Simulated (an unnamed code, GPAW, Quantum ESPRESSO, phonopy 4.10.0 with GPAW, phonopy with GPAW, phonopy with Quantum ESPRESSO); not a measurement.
# Bi3Os (Pm-3m): frozen phonons in the unit cell, part 2 of 2

Wanted: relaxed cell and Γ modes of Bi3Os (Pm-3m), from more than one program.

Quantum ESPRESSO 7.5; DFT PBE, plane waves, GBRV ultrasoft pseudopotentials (first level; the others are named where they enter).

So far, highest optical zone-centre mode (no LO-TO term) (cm⁻¹): step 5 (from forces to phonons, Quantum ESPRESSO PBE (own cell)) 110.

The structure was built from a prototype and need not be the compound's stable phase.

### Step 8. Force constants by phonopy, GPAW PBE (own cell)

Level of this step: DFT PBE, scalar-relativistic, plane waves, GPAW PAW setups (phonopy 4.10.0 with GPAW).

Contents of phonons.py:

```python
import numpy as np
import phonopy

ph = phonopy.load('phonopy_disp.yaml', produce_fc=False, is_nac=False)
f = np.load('forces.npy')
ph.forces = f - f.mean(axis=1, keepdims=True)
ph.produce_force_constants()
ph.symmetrize_force_constants()
ph.run_qpoints([[0, 0, 0]])
print('THz', np.round(ph.qpoints.frequencies[0], 3))
ph.set_irreps([0, 0, 0], degeneracy_tolerance=0.05)
ph.show_irreps()
```

On the command line:

```bash
> python phonons.py
```

The log of the run:

```text
THz [-2.22  -2.22  -2.22  -0.733 -0.733 -0.733 -0.     0.     0.     3.308
  3.308  3.308]

-------------------------------
  Irreducible representations
-------------------------------
q-point: [0. 0. 0.]
Point group: m-3m
Point group at q-point: m-3m

Original rotation matrices:

     1         2         3         4         5         6
 --------  --------  --------  --------  --------  --------
  1  0  0  -1  0  0   0 -1  0   0  1  0  -1  0  0   1  0  0
  0  1  0   0 -1  0   1  0  0  -1  0  0   0 -1  0   0  1  0
  0  0  1   0  0 -1   0  0  1   0  0 -1   0  0  1   0  0 -1

     7         8         9        10        11        12
 --------  --------  --------  --------  --------  --------
  0  1  0   0 -1  0   1  0  0  -1  0  0   0 -1  0   0  1  0
 -1  0  0   1  0  0   0 -1  0   0  1  0  -1  0  0   1  0  0
  0  0  1   0  0 -1   0  0 -1   0  0  1   0  0 -1   0  0  1

    13        14        15        16        17        18
 --------  --------  --------  --------  --------  --------
 -1  0  0   1  0  0   0  1  0   0 -1  0   0  0  1   0  0 -1
  0  1  0   0 -1  0   1  0  0  -1  0  0   1  0  0  -1  0  0
  0  0 -1   0  0  1   0  0 -1   0  0  1   0  1  0   0 -1  0

    19        20        21        22        23        24
 --------  --------  --------  --------  --------  --------
  0  0  1   0  0 -1   0  0  1   0  0 -1   0  0  1   0  0 -1
  0 -1  0   0  1  0  -1  0  0   1  0  0   0  1  0   0 -1  0
  1  0  0  -1  0  0   0 -1  0   0  1  0  -1  0  0   1  0  0

    25        26        27        28        29        30
 --------  --------  --------  --------  --------  --------
  0  0 -1   0  0  1   0  0 -1   0  0  1   0  0 -1   0  0  1
  1  0  0  -1  0  0   0 -1  0   0  1  0  -1  0  0   1  0  0
  0 -1  0   0  1  0  -1  0  0   1  0  0   0  1  0   0 -1  0

    31        32        33        34        35        36
 --------  --------  --------  --------  --------  --------
  0  0 -1   0  0  1   0  1  0   0 -1  0   1  0  0  -1  0  0
[...]
37        38        39        40        41        42
 --------  --------  --------  --------  --------  --------
[...]
43        44        45        46        47        48
 --------  --------  --------  --------  --------  --------
[...]
Transformation matrix:

 1.000  0.000  0.000
 0.000  1.000  0.000
 0.000  0.000  1.000

Rotation matrices after transformation matrix:

     E         i        C4        S4       C4^2       sgh
 --------  --------  --------  --------  --------  --------
[...]
C4        S4       C4^2       sgh       C2        sgd
 --------  --------  --------  --------  --------  --------
[...]
C4^2       sgh       C2        sgd       C3        S6
 --------  --------  --------  --------  --------  --------
[...]
C2        sgd       C3        S6        C4        S4
 --------  --------  --------  --------  --------  --------
[...]
C3        S6        C2        sgd       C3        S6
 --------  --------  --------  --------  --------  --------
[...]
C4        S4        C3        S6        C4        S4
 --------  --------  --------  --------  --------  --------
[...]
0  1  0   0 -1  0   0  0  1   0  0 -1   0  0  1   0  0 -1
  1  0  0  -1  0  0   1  0  0  -1  0  0   0 -1  0   0  1  0

    C3        S6        C2        sgd       C3        S6
 --------  --------  --------  --------  --------  --------
  0 -1  0   0  1  0  -1  0  0   1  0  0   0 -1  0   0  1  0
  0  0  1   0  0 -1   0  0  1   0  0 -1   0  0 -1   0  0  1
 -1  0  0   1  0  0   0  1  0   0 -1  0   1  0  0  -1  0  0

    C2        sgd       C3        S6        C4        S4
 --------  --------  --------  --------  --------  --------
 -1  0  0   1  0  0   0  1  0   0 -1  0   1  0  0  -1  0  0
  0  0 -1   0  0  1   0  0 -1   0  0  1   0  0 -1   0  0  1
  0 -1  0   0  1  0  -1  0  0   1  0  0   0  1  0   0 -1  0

Character table:

  1 (  -2.220): T1u
    ( 3,   0.0) ( 3, 180.0) ( 1,   0.0) ( 1, 180.0) ( 1, 180.0) ( 1,   0.0)
    ( 1,   0.0) ( 1, 180.0) ( 1, 180.0) ( 1,   0.0) ( 1, 180.0) ( 1,   0.0)
    ( 1, 180.0) ( 1,   0.0) ( 1, 180.0) ( 1,   0.0) ( 0,   0.0) ( 0,   0.0)
    ( 1, 180.0) ( 1,   0.0) ( 0,   0.0) ( 0,   0.0) ( 1,   0.0) ( 1, 180.0)
    ( 0,   0.0) ( 0,   0.0) ( 1, 180.0) ( 1,   0.0) ( 0,   0.0) ( 0,   0.0)
    ( 1,   0.0) ( 1, 180.0) ( 0,   0.0) ( 0,   0.0) ( 1,   0.0) ( 1, 180.0)
    ( 0,   0.0) ( 0,   0.0) ( 1, 180.0) ( 1,   0.0) ( 0,   0.0) ( 0,   0.0)
    ( 1, 180.0) ( 1,   0.0) ( 0,   0.0) ( 0,   0.0) ( 1,   0.0) ( 1, 180.0)

  4 (  -0.733): T2u
    ( 3,   0.0) ( 3, 180.0) ( 1, 180.0) ( 1,   0.0) ( 1, 180.0) ( 1,   0.0)
    ( 1, 180.0) ( 1,   0.0) ( 1, 180.0) ( 1,   0.0) ( 1,   0.0) ( 1, 180.0)
    ( 1, 180.0) ( 1,   0.0) ( 1,   0.0) ( 1, 180.0) ( 0,   0.0) ( 0,   0.0)
    ( 1,   0.0) ( 1, 180.0) ( 0,   0.0) ( 0,   0.0) ( 1, 180.0) ( 1,   0.0)
    ( 0,   0.0) ( 0,   0.0) ( 1,   0.0) ( 1, 180.0) ( 0,   0.0) ( 0,   0.0)
    ( 1, 180.0) ( 1,   0.0) ( 0,   0.0) ( 0,   0.0) ( 1, 180.0) ( 1,   0.0)
    ( 0,   0.0) ( 0,   0.0) ( 1,   0.0) ( 1, 180.0) ( 0,   0.0) ( 0,   0.0)
    ( 1,   0.0) ( 1, 180.0) ( 0,   0.0) ( 0,   0.0) ( 1, 180.0) ( 1,   0.0)

  7 (  -0.000): T1u
[...]
10 (   3.308): T1u
    ( 3,   0.0) ( 3, 180.0) ( 1,   0.0) ( 1, 180.0) ( 1, 180.0) ( 1,   0.0)
    ( 1,   0.0) ( 1, 180.0) ( 1, 180.0) ( 1,   0.0) ( 1, 180.0) ( 1,   0.0)
    ( 1, 180.0) ( 1,   0.0) ( 1, 180.0) ( 1,   0.0) ( 0,   0.0) ( 0,   0.0)
    ( 1, 180.0) ( 1,   0.0) ( 0,   0.0) ( 0,   0.0) ( 1,   0.0) ( 1, 180.0)
    ( 0,   0.0) ( 0,   0.0) ( 1, 180.0) ( 1,   0.0) ( 0,   0.0) ( 0,   0.0)
    ( 1,   0.0) ( 1, 180.0) ( 0,   0.0) ( 0,   0.0) ( 1,   0.0) ( 1, 180.0)
    ( 0,   0.0) ( 0,   0.0) ( 1, 180.0) ( 1,   0.0) ( 0,   0.0) ( 0,   0.0)
    ( 1, 180.0) ( 1,   0.0) ( 0,   0.0) ( 0,   0.0) ( 1,   0.0) ( 1, 180.0)
```

Numbers from this step:

| Property | Result |
| --- | --- |
| highest optical zone-centre mode (no LO-TO term) | 110.3 cm⁻¹ |
| lowest optical zone-centre mode | -74.07 cm⁻¹ |

No LO-TO term; unit eigenvectors of the mass-weighted matrix. The modes at Γ (shares of kinetic energy by element, %) (negative means imaginary):

```
mode  frequency (cm⁻¹)  symmetry  Os %  Bi %
   1             -74.1       T1u    76    24
   2             -74.1       T1u    76    24
   3             -74.1       T1u    76    24
   4             -24.5       T2u     0   100
   5             -24.5       T2u     0   100
   6             -24.5       T2u     0   100
   7               0.0       T1u    23    77
   8               0.0       T1u    23    77
   9               0.0       T1u    23    77
  10             110.3       T1u     0   100
  11             110.3       T1u     0   100
  12             110.3       T1u     0   100
```

The highest optical mode goes from 110.4 cm⁻¹ in the first level to 110.3 cm⁻¹, in a cell 0.1 % smaller.

### Step 9. Side by side: Quantum ESPRESSO PBE GBRV ultrasoft 40 (own cell) and GPAW PBE 500 (own cell)

Both runs label their modes, so like is set beside like.

Worked out from the results:

| Quantity | Value |
| --- | --- |
| root-mean-square difference | 2.08 cm⁻¹ |
| largest difference | 3.13 cm⁻¹ |

Optical modes, paired by symmetry label. Frequencies side by side, by row:

```
q (reciprocal lattice)  mode  Quantum ESPRESSO PBE GBRV ultrasoft 40 (own cell) (cm⁻¹)  GPAW PBE 500 (own cell) (cm⁻¹)
                 0 0 0     1                                                    -72.27                          -74.07
                 0 0 0     2                                                    -72.27                          -74.07
                 0 0 0     3                                                    -72.27                          -74.07
                 0 0 0     4                                                    -21.34                          -24.47
                 0 0 0     5                                                    -21.34                          -24.47
                 0 0 0     6                                                    -21.34                          -24.47
                 0 0 0    10                                                     110.4                           110.3
                 0 0 0    11                                                     110.4                           110.3
                 0 0 0    12                                                     110.4                           110.3
```

The largest difference on the solved modes is 3.1 cm⁻¹, 2.8 % of the first level's highest frequency, on a mode that goes from 21i to 24i cm⁻¹.

### Step 10. Displaced cells, GPAW PBE dzp

Atomic orbitals (dzp) on a grid make a smaller and less complete basis than plane waves.

This step: DFT PBE, scalar-relativistic, numerical atomic orbitals (dzp), GPAW PAW setups (GPAW 26.7.0).

Contents of forces.py:

```python
import os
import numpy as np
from ase.io import read, write
from gpaw import GPAW, FermiDirac
from glob import glob
from ase.parallel import parprint, world

def calculator(label):
    return GPAW(mode='lcao', basis='dzp', h=0.14, xc='PBE', kpts={'size': (10, 10, 10), 'gamma': True},
                occupations=FermiDirac(0.1), convergence={'density': 1e-7}, maxiter=200, txt=label + '.txt')

forces = []
for name in sorted(glob('POSCAR-*')):
    atoms = read(name, format='vasp')
    atoms.calc = calculator(name.replace('POSCAR', 'disp'))
    forces.append(atoms.get_forces())
    parprint(name, 'energy', round(atoms.get_potential_energy(), 6), 'eV  largest force', round(float(abs(forces[-1]).max()), 5), 'eV/A', flush=True)
if world.rank == 0:
    np.save('forces.npy', np.array(forces))
```

Contents of POSCAR:

```
Os Bi
 1.0000000000000000
     4.6712560000000005    0.0000000000000000    0.0000000000000000
     0.0000000000000000    4.6712560000000005    0.0000000000000000
     0.0000000000000000    0.0000000000000000    4.6712560000000005
 Os  Bi 
   1   3
Direct
  0.0000000000000000  0.0000000000000000  0.0000000000000000
  0.0000000000000000  0.5000000000000000  0.5000000000000000
  0.5000000000000000  0.0000000000000000  0.5000000000000000
  0.5000000000000000  0.5000000000000000  0.0000000000000000
```

Contents of displace.py:

```python
import phonopy
from phonopy.interface.calculator import read_crystal_structure, write_supercells_with_displacements

cell, info = read_crystal_structure('POSCAR', interface_mode='vasp')
ph = phonopy.Phonopy(cell, supercell_matrix=[1, 1, 1], primitive_matrix='P')
ph.generate_displacements(distance=0.03)
write_supercells_with_displacements('vasp', ph.supercell, ph.supercells_with_displacements)
ph.save('phonopy_disp.yaml')
print(len(ph.supercells_with_displacements), 'displaced supercells of', len(ph.supercell), 'atoms')
```

On the command line:

```bash
> python displace.py
> mpirun -n 4 gpaw python forces.py
```

The log of the run:

```text
POSCAR-001 energy -18.174161 eV  largest force 0.07163 eV/A
POSCAR-002 energy -18.171413 eV  largest force 0.14975 eV/A
```

Hardware: 4 MPI ranks of Arm Neoverse V2, shared host.

Numbers from this step:

| Property | Result |
| --- | --- |
| net force left over, by displaced cell | 0.00334, 0.00291 eV/Å |

The largest force components lie between 0.072 and 0.15 eV/Å.

### Step 11. From forces to phonons, GPAW PBE dzp

phonons.py is that of step 8.

On the command line:

```bash
> python phonons.py
```

The log of the run:

```text
THz [-2.04  -2.04  -2.04  -0.576 -0.576 -0.576 -0.     0.     0.     3.53
  3.53   3.53 ]

-------------------------------
  Irreducible representations
-------------------------------
q-point: [0. 0. 0.]
Point group: m-3m
Point group at q-point: m-3m

Original rotation matrices:

     1         2         3         4         5         6
 --------  --------  --------  --------  --------  --------
  1  0  0  -1  0  0   0 -1  0   0  1  0  -1  0  0   1  0  0
  0  1  0   0 -1  0   1  0  0  -1  0  0   0 -1  0   0  1  0
  0  0  1   0  0 -1   0  0  1   0  0 -1   0  0  1   0  0 -1

     7         8         9        10        11        12
 --------  --------  --------  --------  --------  --------
[...]
13        14        15        16        17        18
 --------  --------  --------  --------  --------  --------
[...]
37        38        39        40        41        42
[...]
43        44        45        46        47        48
[...]
Transformation matrix:

 1.000  0.000  0.000
 0.000  1.000  0.000
 0.000  0.000  1.000

[...]
C4^2       sgh       C2        sgd       C3        S6
[...]
C2        sgd       C3        S6        C4        S4
[...]
C3        S6        C2        sgd       C3        S6
[...]
C4        S4        C3        S6        C4        S4
[...]
C3        S6        C2        sgd       C3        S6
 --------  --------  --------  --------  --------  --------
[...]
C2        sgd       C3        S6        C4        S4
 --------  --------  --------  --------  --------  --------
[...]
0  0 -1   0  0  1   0  0 -1   0  0  1   0  0 -1   0  0  1
  0 -1  0   0  1  0  -1  0  0   1  0  0   0  1  0   0 -1  0

Character table:

  1 (  -2.040): T1u
    ( 3,   0.0) ( 3, 180.0) ( 1,   0.0) ( 1, 180.0) ( 1, 180.0) ( 1,   0.0)
    ( 1,   0.0) ( 1, 180.0) ( 1, 180.0) ( 1,   0.0) ( 1, 180.0) ( 1,   0.0)
    ( 1, 180.0) ( 1,   0.0) ( 1, 180.0) ( 1,   0.0) ( 0,   0.0) ( 0,   0.0)
[...]
4 (  -0.576): T2u
[...]
7 (  -0.000): T1u
[...]
10 (   3.530): T1u
[...]
( 0,   0.0) ( 0,   0.0) ( 1, 180.0) ( 1,   0.0) ( 0,   0.0) ( 0,   0.0)
    ( 1, 180.0) ( 1,   0.0) ( 0,   0.0) ( 0,   0.0) ( 1,   0.0) ( 1, 180.0)
```

Worked out from the results:

```
highest optical zone-centre mode (no LO-TO term) : 117.8 cm⁻¹
lowest optical zone-centre mode                  : -68.04 cm⁻¹
```

No LO-TO term; unit eigenvectors of the mass-weighted matrix. Modes at Γ, with each element's share of the kinetic energy (negative means imaginary):

```
mode  frequency (cm⁻¹)  symmetry  Os %  Bi %
   1             -68.0       T1u    77    23
   2             -68.0       T1u    77    23
   3             -68.0       T1u    77    23
   4             -19.2       T2u     0   100
   5             -19.2       T2u     0   100
   6             -19.2       T2u     0   100
   7               0.0       T1u    23    77
   8               0.0       T1u    23    77
   9               0.0       T1u    23    77
  10             117.8       T1u     0   100
  11             117.8       T1u     0   100
  12             117.8       T1u     0   100
```

Displacements in mode 3 (-68.0 cm⁻¹), the largest set to 1:
```
Os1  0.00  0.11  1.00
Bi2  0.00 -0.03 -0.32
Bi3  0.00 -0.03 -0.32
Bi4  0.00 -0.03 -0.26
```

Displacements in mode 4 (-19.2 cm⁻¹), the largest set to 1:
```
Os1  0.00  0.00  0.00
Bi2  0.00  0.21  0.20
Bi3  1.00  0.00 -0.20
Bi4 -1.00 -0.21  0.00
```

The highest optical mode goes from 110 cm⁻¹ in the first level to 118 cm⁻¹ in the same cell.

### Step 12. The two compared: Quantum ESPRESSO PBE GBRV ultrasoft 40 (own cell) and GPAW PBE dzp

Numbers from this step:

- root-mean-square difference: 5.05 cm⁻¹
- largest difference: 7.36 cm⁻¹

Optical modes, paired by symmetry label. Frequencies side by side, by row:

```
q (reciprocal lattice)  mode  Quantum ESPRESSO PBE GBRV ultrasoft 40 (own cell) (cm⁻¹)  GPAW PBE dzp (cm⁻¹)
                 0 0 0     1                                                    -72.27               -68.04
                 0 0 0     2                                                    -72.27               -68.04
                 0 0 0     3                                                    -72.27               -68.04
                 0 0 0     4                                                    -21.34               -19.23
                 0 0 0     5                                                    -21.34               -19.23
                 0 0 0     6                                                    -21.34               -19.23
                 0 0 0    10                                                     110.4                117.8
                 0 0 0    11                                                     110.4                117.8
                 0 0 0    12                                                     110.4                117.8
```

The largest difference on the solved modes is 7.4 cm⁻¹, 6.7 % of the first level's highest frequency, on a mode that goes from 110 to 118 cm⁻¹.

### Step 13. The ladder

Results are set side by side.

Optical modes at the zone centre, no LO-TO term. Levels:

```
                                            level  volume (Å³/atom)  highest (cm⁻¹)  median (cm⁻¹)  lowest optical (cm⁻¹)  imaginary modes
Quantum ESPRESSO PBE GBRV ultrasoft 40 (own cell)             25.48           110.4          -21.3                  -72.3                6
                          GPAW PBE 500 (own cell)             25.46           110.3          -24.5                  -74.1                6
                                     GPAW PBE dzp             25.48           117.8          -19.2                    -68                6
```

The highest mode spans 110.3 to 117.8 cm⁻¹ over the rows.

### Step 14. Summary of results

```
space group after relaxation                                                       : Pm-3m
highest and lowest optical mode, Quantum ESPRESSO PBE GBRV ultrasoft 40 (own cell) : 110 and -72 cm⁻¹
highest and lowest optical mode, GPAW PBE 500 (own cell)                           : 110 and -74 cm⁻¹
highest and lowest optical mode, GPAW PBE dzp                                      : 118 and -68 cm⁻¹
highest optical zone-centre mode (no LO-TO term) (first level)                     : 110.4 cm⁻¹
```

**Reading.** With Quantum ESPRESSO PBE the optical modes of Bi3Os at the zone centre run from 72i to 110 cm⁻¹, so the structure is a saddle point at this level. In the first level's cell, GPAW PBE dzp misses Quantum ESPRESSO PBE GBRV ultrasoft 40 by 4.6 % of its highest frequency (root mean square). Each in its own relaxed cell, GPAW PBE 500 misses Quantum ESPRESSO PBE GBRV ultrasoft 40 by 1.9 % of its highest frequency (root mean square). GPAW PBE 500 (own cell) and GPAW PBE dzp stand 5.7 % apart by the same measure. Imaginary modes count as negative numbers here; near zero a small change of the force constants moves a frequency far, so these shares overstate differences in soft modes and another measure could rank the levels otherwise. Every level has imaginary modes at the zone centre, so this structure is a saddle point. These are harmonic frequencies at zero temperature: anharmonic shifts and linewidths and thermal expansion are left out. Spin-orbit coupling is left out, which can matter for the heavy elements here. In a metal the frequencies hang on the k mesh and the smearing, most of all near Kohn anomalies. The runs are without spin polarisation, although the cell has an odd electron count or an open d or f shell, so a magnetic state was not tested. The structure is a hypothetical one, built on a prototype. The electrons are smeared by 0.1 eV in the forces, which acts like an electron temperature; in a metal or semimetal, modes can move by several per cent with it and with the k mesh.

[Host names and launcher messages were left out of these logs when they were recorded.]

[Logs are printed without paths, hosts, clocks, repeated set-up lines and the standing remarks that a program may print on its own settings, such as how far it seeks lower states.]

[Hosts, paths, dates, database ids (printed as entryN), source tags and the programs' standing remarks are cut or masked in the printed files.]
